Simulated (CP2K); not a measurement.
Consider cyclopentanone at its PBE geometry (Å).

```xyz
14

O     1.1043    2.2933   -0.4052
C     0.5808    1.2076   -0.2146
C     1.3187   -0.1226   -0.0411
C     0.2237   -1.1957   -0.1261
C    -1.0357   -0.4890    0.4267
C    -0.9235    0.9456   -0.1086
H     2.1359   -0.2157   -0.7668
H     1.7830   -0.1043    0.9596
H     0.4700   -2.1117    0.4251
H     0.0596   -1.4820   -1.1760
H    -1.0029   -0.4808    1.5270
H    -1.9657   -0.9916    0.1336
H    -1.3362    1.0265   -1.1283
H    -1.4119    1.7205    0.4945
```

Method: CP2K XAS_TDP, all-electron GAPW, PBEh(45%), aug-cc-pVDZ, TDA, no relativity.

Q: Predict the bright core excitations at the C K edge.

Leading lines: C2 281.79 eV, C3 284.04 eV and C4 283.95 eV. The leading line of an atom is its first one with 35 % of the strongest within 2.5 eV of its lowest line over the strength cut. 

The first six lines of each atom computed with a strength over 0.0015:

```tsv
atom	energy (eV)	states	strength, one atom
C2 (bonded to 2 C and O)	281.79	1	0.0707
	288.19	1	0.0015
	288.31	1	0.0045
	288.57	1	0.0040
	289.22	1	0.0269
	289.69	2	0.0079
C3 (bonded to 2 C and 2 H), 2 alike	284.04	1	0.0089
	284.74	1	0.0162
	285.05	1	0.0043
	285.69	1	0.0062
	285.87	1	0.0042
	285.95	1	0.0026
C4 (bonded to 2 C and 2 H), 2 alike	283.80	1	0.0046
	283.95	1	0.0088
	284.62	1	0.0173
	285.07	1	0.0022
	285.80	1	0.0026
	285.93	1	0.0021
```

Lines are vertical, at one geometry, with no vibrational structure. Without a correction of the core level, line positions, and the gaps between valence and Rydberg lines, follow the share of exact exchange. At this level such K lines come out 3 to 6 eV under measured ones. These values hold no scalar relativity, about 0.1 eV for C 1s. Rydberg lines, and the discretised continuum above threshold, depend on the basis and the box.

Run time: 89 s on 2 threads of Arm Neoverse V2, shared host (CP2K, core-level spectrum, PBEh(45%), all-electron, C5H8O, 14 atoms, basis aug-cc-pVDZ).

[Banner, clock and machine lines of the logs are left out without a mark of their own.]

[Logs are printed without paths, hosts, clocks, repeated set-up lines and the standing remarks that a program may print on its own settings, such as how far it seeks lower states.]

[Hosts, paths, dates, database ids (printed as entryN), source tags and the programs' standing remarks are cut or masked in the printed files.]
